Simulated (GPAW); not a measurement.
**Geometry or basis: what sets the conductance of BN in line between two Sn chains**

How well does BN in line between two Sn chains conduct once its atoms have relaxed, and how much do cheaper levels lose?

Method: GPAW LCAO, PAW setups; relaxation of the junction within the symmetry of its start, lead ends held, in the first sound run; inputs show where later runs differ, in GPAW 26.7.0.

Most raw output is cut from this account.

## (1) Starting point

The cell holds 14 atoms: 12 Sn, 1 B and 1 N. Its edges and angles: a = 9.000 Å, b = 9.000 Å, c = 35.611 Å, α = 90.0°, β = 90.0°, γ = 90.0°. Regions: left lead, 6 atoms (6 Sn); channel, 2 atoms (1 B and 1 N); right lead, 6 atoms (6 Sn). Vacuum lies along a and b. The structure is stacked along c, and the current runs across the ab planes.

## (2) Relaxing the atoms

Transmission follows bond lengths closely, so the atoms between the held lead ends are relaxed first, within whatever symmetry the start has.

File run.py:

```python
import json
from ase import Atoms
from ase.constraints import FixAtoms
from ase.optimize import BFGS
from gpaw import GPAW, FermiDirac

device = Atoms(
    ['Sn', 'Sn', 'Sn', 'Sn', 'Sn', 'Sn', 'B', 'N', 'Sn', 'Sn', 'Sn', 'Sn', 'Sn', 'Sn'],
    positions=[
        [4.50000, 4.50000, 1.37500],
        [4.50000, 4.50000, 4.12500],
        [4.50000, 4.50000, 6.87500],
        [4.50000, 4.50000, 9.62500],
        [4.50000, 4.50000, 12.37500],
        [4.50000, 4.50000, 15.12500],
        [4.50000, 4.50000, 17.26780],
        [4.50000, 4.50000, 18.54780],
        [4.50000, 4.50000, 20.48560],
        [4.50000, 4.50000, 23.23560],
        [4.50000, 4.50000, 25.98560],
        [4.50000, 4.50000, 28.73560],
        [4.50000, 4.50000, 31.48560],
        [4.50000, 4.50000, 34.23560]],
    cell=[[9.0, 0.0, 0.0], [0.0, 9.0, 0.0], [0.0, 0.0, 35.6106]],
    pbc=True)

device.set_constraint(FixAtoms([0, 1, 2, 3, 4, 9, 10, 11, 12, 13]))
device.calc = GPAW(mode='lcao', basis='dzp', xc='PBE', h=0.18,
                   kpts={'size': (1, 1, 2), 'gamma': True},
                   symmetry={'tolerance': 1e-3, 'extra_ids': [1, 1, 1, 1, 1, 0, 0, 0, 0, 1, 1, 1, 1, 1]},
                   occupations=FermiDirac(0.1), maxiter=250,
                   mixer=dict(beta=0.1, nmaxold=8, weight=100.0),
                   convergence=dict(density=0.0001), txt='relax.txt')
path = []
opt = BFGS(device, maxstep=0.15)
opt.attach(lambda: path.append((device.get_potential_energy(), device.positions.tolist(), device.get_forces().tolist())))
relaxed = bool(opt.run(fmax=0.05, steps=50))
json.dump(dict(relaxed=relaxed, path=path, positions=device.positions.tolist(), moments=device.get_magnetic_moments().tolist(),
               forces=device.get_forces(apply_constraint=False).tolist()), open('result.json', 'w'))
```

Launch:

```
OMP_NUM_THREADS=1 OPENBLAS_NUM_THREADS=1 python run.py
```

Elapsed: 8.7 min, on 1 thread of Arm Neoverse V1, shared host; peak memory 1.6 GiB.

Step by step:

| step | energy less that of the first step (eV) | largest force (eV/Å) |
| --- | --- | --- |
| 1 | 0.0000 | 1.2440 |
| 2 | -0.0322 | 0.8199 |
| 3 | -0.0594 | 0.5313 |
| 4 | -0.0660 | 0.4209 |
| 5 | -0.0759 | 0.4168 |
| 6 | -0.0822 | 0.3653 |
| 7 | -0.0911 | 0.4812 |
| 8 | -0.1020 | 0.5368 |
| 9 | -0.1135 | 0.3254 |
| 10 | -0.1133 | 0.2904 |
| 11 | -0.1177 | 0.0592 |
| 12 | -0.1181 | 0.0776 |
| 13 | -0.1182 | 0.0486 |

The atoms that moved most (Å):

| atom | dx | dy | dz | length |
| --- | --- | --- | --- | --- |
| B7 | 0.000 | 0.000 | -0.157 | 0.157 |
| Sn6 | 0.000 | 0.000 | -0.142 | 0.142 |
| N8 | 0.000 | 0.000 | -0.141 | 0.141 |
| Sn9 | 0.000 | 0.000 | -0.068 | 0.068 |

The relaxation lowered the energy of the cell by 0.118 eV (energies extrapolated to zero smearing; the optimiser's log prints free energies). The largest force left on a free atom is 0.049 eV/Å.

## (3) GPAW, dzp

Localised orbitals split the wire into layers that couple to their neighbours alone, which is what the Green's function method needs; double zeta with polarisation is the usual level for numbers.

This step: GPAW LCAO, PAW setups; Landauer transmission from Green's functions with principal layers (ASE), zero bias (GPAW 26.7.0).

File run.py:

```python
import json
import numpy as np
from ase import Atoms
from ase.transport.calculators import TransportCalculator
from gpaw import GPAW, FermiDirac
from gpaw.lcao.tools import get_lcao_hamiltonian
from scipy.linalg import eigh

# The junction with lead layers at both ends, along the third cell vector
device = Atoms(
    ['Sn', 'Sn', 'Sn', 'Sn', 'Sn', 'Sn', 'B', 'N', 'Sn', 'Sn', 'Sn', 'Sn', 'Sn', 'Sn'],
    positions=[
        [4.50000, 4.50000, 1.37500],
        [4.50000, 4.50000, 4.12500],
        [4.50000, 4.50000, 6.87500],
        [4.50000, 4.50000, 9.62500],
        [4.50000, 4.50000, 12.37500],
        [4.50000, 4.50000, 14.98317],
        [4.50000, 4.50000, 17.11089],
        [4.50000, 4.50000, 18.40666],
        [4.50000, 4.50000, 20.41728],
        [4.50000, 4.50000, 23.23560],
        [4.50000, 4.50000, 25.98560],
        [4.50000, 4.50000, 28.73560],
        [4.50000, 4.50000, 31.48560],
        [4.50000, 4.50000, 34.23560]],
    cell=[[9.0, 0.0, 0.0], [0.0, 9.0, 0.0], [0.0, 0.0, 35.6106]],
    pbc=True)

# One principal layer of the lead: the first 3 atoms of the device
lead = Atoms(
    ['Sn', 'Sn', 'Sn'],
    positions=[
        [4.50000, 4.50000, 1.37500],
        [4.50000, 4.50000, 4.12500],
        [4.50000, 4.50000, 6.87500]],
    cell=[[9.0, 0.0, 0.0], [0.0, 9.0, 0.0], [0.0, 0.0, 8.25]],
    pbc=True)

settings = dict(mode='lcao', basis='dzp', xc='PBE', h=0.18,
                occupations=FermiDirac(0.1), maxiter=250,
                mixer=dict(beta=0.1, nmaxold=8, weight=100.0),
                convergence=dict(density=0.0001))
energies = np.arange(-2, 2 + 1e-9, 0.025)
eta = 0.0001
n1, n2 = 1, 1
# k and -k transmit alike, so half of the mesh across the current serves
mesh = [(i, j) for i in range(n1) for j in range(n2) if (i, j) <= (-i % n1, -j % n2)]
weights = np.array([1 if (i, j) == (-i % n1, -j % n2) else 2 for i, j in mesh]) / (n1 * n2)

# [... helper functions left out ...]
fermi_lead = ground_state(lead, (1, 1, 14), 'lead.txt')
fermi_device = ground_state(device, (1, 1, 2), 'device.txt')
# [... loop over the mesh left out, but for ...]
        # Shift the lead onto the potential of the device's first layer
        shift = ((H[:, 0, 0] - H0[:, 0, 0]) / S0[0, 0]).real.mean()
# [...]
kT = 8.617333e-5 * 300
bias = [0.1, 0.2, 0.5, 1.0, 1.5, 2.0]
# [... integrals and printing left out ...]
```

It took 1.8 min on 1 thread; peak memory 1.7 GiB.

This step gave:

```yaml
conductance: 1.279 G₀
largest_coupling_past_the_next_principal_layer: 3.84e-7 eV
largest_misfit_of_the_first_principal_layer: 0.05865 eV
shift_that_aligns_the_lead: 0.02641 eV
basis_functions_of_the_junction: 302
basis_functions_of_a_principal_layer: 69
transmission_at_the_fermi_level_one_spin: 1.286
```

One spin. Table of transmission, zone mean by energy, zero at the Fermi level:

energy (eV), transmission, zone mean and a bar:
```
   -2.000       0.07 
   -1.800       0.06 
   -1.600       0.06 
   -1.400       0.06 
   -1.200       0.06 
   -1.000       0.06 
   -0.800       0.07 
   -0.600       0.67 ###############
   -0.400       0.91 #####################
   -0.200       1.15 ###########################
    0.000       1.29 ##############################
    0.200       1.21 ############################
    0.400       1.11 ##########################
    0.600       1.07 #########################
    0.800       1.08 #########################
    1.000       1.09 #########################
    1.200       1.11 ##########################
    1.400       1.15 ###########################
    1.600       1.19 ############################
    1.800       1.22 ############################
    2.000       1.20 ############################
```

Not self-consistent under bias; the bias window is split evenly. Current through one cell, from the zero-bias transmission against bias:

| bias (V) | current through one cell, from the zero-bias transmission (μA) |
| --- | --- |
| 0.100 | 9.89 |
| 0.200 | 19.7 |
| 0.500 | 47.6 |
| 1.000 | 87.6 |
| 1.500 | 120 |
| 2.000 | 144 |

The transmission of the three most open eigenchannels by energy, zero at the Fermi level:

| energy (eV) | channel 1 | channel 2 | channel 3 |
| --- | --- | --- | --- |
| -2.000 | 0.0650 | 0 | 0 |
| -1.900 | 0.0648 | 0 | 0 |
| -1.800 | 0.0646 | 0 | 0 |
| -1.700 | 0.0643 | 0 | 0 |
| -1.600 | 0.0641 | 0 | 0 |
| -1.500 | 0.0639 | 0 | 0 |
| -1.400 | 0.0638 | 0 | 0 |
| -1.300 | 0.0638 | 0 | 0 |
| -1.200 | 0.0640 | 0 | 0 |
| -1.100 | 0.0642 | 0 | 0 |
| -1.000 | 0.0645 | 0 | 0 |
| -0.900 | 0.0648 | 0 | 0 |
| -0.800 | 0.0653 | 1.3e-8 | 1.3e-8 |
| -0.700 | 0.211 | 0.211 | 0.0658 |
| -0.600 | 0.304 | 0.304 | 0.0663 |
| -0.500 | 0.370 | 0.370 | 0.0668 |
| -0.400 | 0.421 | 0.421 | 0.0674 |
| -0.300 | 0.479 | 0.479 | 0.0679 |
| -0.200 | 0.542 | 0.542 | 0.0685 |
| -0.100 | 0.589 | 0.589 | 0.0690 |
| 0.000 | 0.608 | 0.608 | 0.0694 |
| 0.100 | 0.598 | 0.598 | 0.0698 |
| 0.200 | 0.572 | 0.572 | 0.0702 |
| 0.300 | 0.543 | 0.543 | 0.0705 |
| 0.400 | 0.520 | 0.520 | 0.0708 |
| 0.500 | 0.506 | 0.506 | 0.0710 |
| 0.600 | 0.501 | 0.501 | 0.0713 |
| 0.700 | 0.501 | 0.501 | 0.0715 |
| 0.800 | 0.504 | 0.504 | 0.0718 |
| 0.900 | 0.507 | 0.507 | 0.0721 |
| 1.000 | 0.510 | 0.510 | 0.0724 |
| 1.100 | 0.513 | 0.513 | 0.0729 |
| 1.200 | 0.518 | 0.518 | 0.0733 |
| 1.300 | 0.526 | 0.526 | 0.0739 |
| 1.400 | 0.536 | 0.536 | 0.0746 |
| 1.500 | 0.547 | 0.547 | 0.0755 |
| 1.600 | 0.559 | 0.559 | 0.0763 |
| 1.700 | 0.568 | 0.568 | 0.0773 |
| 1.800 | 0.572 | 0.572 | 0.0784 |
| 1.900 | 0.569 | 0.569 | 0.0796 |
| 2.000 | 0.560 | 0.560 | 0.0810 |

Couplings past the next layer reach 3.8e-7 eV, small enough to drop; the matrix elements of the cell's first layer differ from the bulk lead's by up to 0.059 eV. That layer keeps its own values in the calculation, and only beyond it is the lead taken as perfect. The Fermi levels of lead and junction count from different zeros of potential, one for each periodic cell; with both set to zero, the small remaining shift is what aligns them. By hand: G = 1.279 × 77.48 μS = 99.1 μS, a resistance of 10.1 kΩ; at 0.1 V a linear junction would pass 9.91 μA, and the integral over the bias window gives 9.89 μA.

## (4) GPAW, szp: basis = "szp(dzp)"

The second zeta is dropped, the polarisation orbitals stay.

Edit run.py of step 3 so:

```diff
@@ -39,3 +39,3 @@
 
-settings = dict(mode='lcao', basis='dzp', xc='PBE', h=0.18,
+settings = dict(mode='lcao', basis='szp(dzp)', xc='PBE', h=0.18,
                 occupations=FermiDirac(0.1), maxiter=250,
```

Wall time 77 s (1 thread); peak memory 1.7 GiB.

This step gave:

* conductance: 1.264 G₀
* largest coupling past the next principal layer: 3.63e-7 eV
* largest misfit of the first principal layer: 0.05342 eV
* shift that aligns the lead: 0.01423 eV
* basis functions of the junction: 186
* basis functions of a principal layer: 42
* transmission at the Fermi level (one spin): 1.271

One spin. The transmission, zone mean by energy, zero at the Fermi level:

energy (eV), transmission, zone mean and a bar:
```
   -2.000       0.06 
   -1.800       0.06 
   -1.600       0.06 
   -1.400       0.06 
   -1.200       0.06 
   -1.000       0.06 
   -0.800       0.06 
   -0.600       0.62 ##############
   -0.400       0.86 ####################
   -0.200       1.12 ##########################
    0.000       1.27 ##############################
    0.025       1.27 ##############################
    0.200       1.21 #############################
    0.400       1.12 ##########################
    0.600       1.08 #########################
    0.800       1.08 #########################
    1.000       1.10 ##########################
    1.200       1.13 ##########################
    1.400       1.17 ###########################
    1.600       1.22 #############################
    1.800       1.26 ##############################
    2.000       1.25 #############################
```

Not self-consistent under bias; the bias window is split evenly. Table of current through one cell, from the zero-bias transmission by bias:

| bias (V) | current through one cell, from the zero-bias transmission (μA) |
| --- | --- |
| 0.100 | 9.78 |
| 0.200 | 19.4 |
| 0.500 | 47.0 |
| 1.000 | 86.2 |
| 1.500 | 118 |
| 2.000 | 141 |

Transmission of the three most open eigenchannels against energy, zero at the Fermi level:

| energy (eV) | channel 1 | channel 2 | channel 3 |
| --- | --- | --- | --- |
| -2.000 | 0.0581 | 0 | 0 |
| -1.900 | 0.0589 | 0 | 0 |
| -1.800 | 0.0595 | 0 | 0 |
| -1.700 | 0.0600 | 0 | 0 |
| -1.600 | 0.0604 | 0 | 0 |
| -1.500 | 0.0607 | 0 | 0 |
| -1.400 | 0.0611 | 0 | 0 |
| -1.300 | 0.0616 | 0 | 0 |
| -1.200 | 0.0621 | 0 | 0 |
| -1.100 | 0.0626 | 0 | 0 |
| -1.000 | 0.0632 | 0 | 0 |
| -0.900 | 0.0638 | 0 | 0 |
| -0.800 | 0.0645 | 1.4e-9 | 1.4e-9 |
| -0.700 | 0.181 | 0.181 | 0.0652 |
| -0.600 | 0.275 | 0.275 | 0.0659 |
| -0.500 | 0.340 | 0.340 | 0.0666 |
| -0.400 | 0.396 | 0.396 | 0.0674 |
| -0.300 | 0.460 | 0.460 | 0.0681 |
| -0.200 | 0.528 | 0.528 | 0.0688 |
| -0.100 | 0.579 | 0.579 | 0.0695 |
| 0.000 | 0.600 | 0.600 | 0.0702 |
| 0.100 | 0.593 | 0.593 | 0.0709 |
| 0.200 | 0.570 | 0.570 | 0.0715 |
| 0.300 | 0.543 | 0.543 | 0.0721 |
| 0.400 | 0.521 | 0.521 | 0.0727 |
| 0.500 | 0.508 | 0.508 | 0.0733 |
| 0.600 | 0.502 | 0.502 | 0.0739 |
| 0.700 | 0.502 | 0.502 | 0.0746 |
| 0.800 | 0.505 | 0.505 | 0.0752 |
| 0.900 | 0.508 | 0.508 | 0.0758 |
| 1.000 | 0.513 | 0.513 | 0.0766 |
| 1.100 | 0.518 | 0.518 | 0.0773 |
| 1.200 | 0.524 | 0.524 | 0.0781 |
| 1.300 | 0.533 | 0.533 | 0.0790 |
| 1.400 | 0.544 | 0.544 | 0.0800 |
| 1.500 | 0.557 | 0.557 | 0.0811 |
| 1.600 | 0.569 | 0.569 | 0.0822 |
| 1.700 | 0.579 | 0.579 | 0.0835 |
| 1.800 | 0.585 | 0.585 | 0.0848 |
| 1.900 | 0.586 | 0.586 | 0.0862 |
| 2.000 | 0.579 | 0.579 | 0.0878 |

The conductance, 1.26 G₀, lies 1.2 % below that of the dzp run.

## (5) Minimal basis

One function for each valence shell of the setup, as for a first survey of a large system.

Edit run.py of step 4 so:

```diff
@@ -39,3 +39,3 @@
 
-settings = dict(mode='lcao', basis='szp(dzp)', xc='PBE', h=0.18,
+settings = dict(mode='lcao', basis='sz(dzp)', xc='PBE', h=0.18,
                 occupations=FermiDirac(0.1), maxiter=250,
```

Elapsed: 58 s, on 1 thread; peak memory 1.6 GiB.

Numbers from this step:

| Item | Value |
| --- | --- |
| conductance | 1.305 G₀ |
| largest coupling past the next principal layer | 4.07e-7 eV |
| largest misfit of the first principal layer | 0.08399 eV |
| shift that aligns the lead | 0.03977 eV |
| basis functions of the junction | 116 |
| basis functions of a principal layer | 27 |
| transmission at the Fermi level (one spin) | 1.312 |

The conductance, 1.31 G₀, lies 2.0 % above that of the dzp run.

## (6) revPBE in the dzp basis: xc = "revPBE"

Back in the dzp basis, the functional changes from PBE to revPBE, to set the spread between functionals beside that between bases.

Edit run.py of step 5 so:

```diff
@@ -39,3 +39,3 @@
 
-settings = dict(mode='lcao', basis='sz(dzp)', xc='PBE', h=0.18,
+settings = dict(mode='lcao', basis='dzp', xc='revPBE', h=0.18,
                 occupations=FermiDirac(0.1), maxiter=250,
```

Elapsed: 1.7 min, on 1 thread; peak memory 1.7 GiB.

This step gave:

| Property | Result |
| --- | --- |
| conductance | 1.266 G₀ |
| largest coupling past the next principal layer | 3.82e-7 eV |
| largest misfit of the first principal layer | 0.05948 eV |
| shift that aligns the lead | 0.02814 eV |
| basis functions of the junction | 302 |
| basis functions of a principal layer | 69 |
| transmission at the Fermi level (one spin) | 1.273 |

The conductance, 1.27 G₀, lies 1.0 % below that of the dzp run.

## (7) The structure as built: geometry = "as built"

The dzp basis with PBE on the structure as first built shows what the relaxation was worth.

Edit run.py of step 6 so:

```diff
@@ -17,6 +17,6 @@
         [4.50000, 4.50000, 12.37500],
-        [4.50000, 4.50000, 14.98317],
-        [4.50000, 4.50000, 17.11089],
-        [4.50000, 4.50000, 18.40666],
-        [4.50000, 4.50000, 20.41728],
+        [4.50000, 4.50000, 15.12500],
+        [4.50000, 4.50000, 17.26780],
+        [4.50000, 4.50000, 18.54780],
+        [4.50000, 4.50000, 20.48560],
         [4.50000, 4.50000, 23.23560],
@@ -39,3 +39,3 @@
 
-settings = dict(mode='lcao', basis='dzp', xc='revPBE', h=0.18,
+settings = dict(mode='lcao', basis='dzp', xc='PBE', h=0.18,
                 occupations=FermiDirac(0.1), maxiter=250,
```

It took 95 s on 1 thread; peak memory 1.7 GiB.

This step gave:

| Quantity | Value |
| --- | --- |
| conductance | 1.475 G₀ |
| largest coupling past the next principal layer | 3.84e-7 eV |
| largest misfit of the first principal layer | 0.06363 eV |
| shift that aligns the lead | 0.01339 eV |
| transmission at the Fermi level (one spin) | 1.482 |

The conductance, 1.48 G₀, lies 15 % above that of the dzp run.

## (8) The ladder

Times are for 1 thread of Arm Neoverse V1, shared host. Results by setting:

| no. | run | conductance (G₀) | time | memory (GiB) |
| --- | --- | --- | --- | --- |
| 1 | dzp | 1.279 | 1.8 min | 1.7 |
| 2 | szp | 1.264 | 77 s | 1.7 |
| 3 | sz | 1.305 | 58 s | 1.6 |
| 4 | dzp revPBE | 1.266 | 1.7 min | 1.7 |
| 5 | asbuilt | 1.475 | 95 s | 1.7 |

## (9) Comparison

The curves are compared point by point over the common energies.

This step: comparison of transmission and cost over codes, levels and geometry (GPAW 26.7.0).

[end of part 1 of 2]

[Logs are printed without paths, hosts, clocks, repeated set-up lines and the standing remarks that a program may print on its own settings, such as how far it seeks lower states.]

[Hosts, paths, dates, database ids (printed as entryN), source tags and the programs' standing remarks are cut or masked in the printed files.]
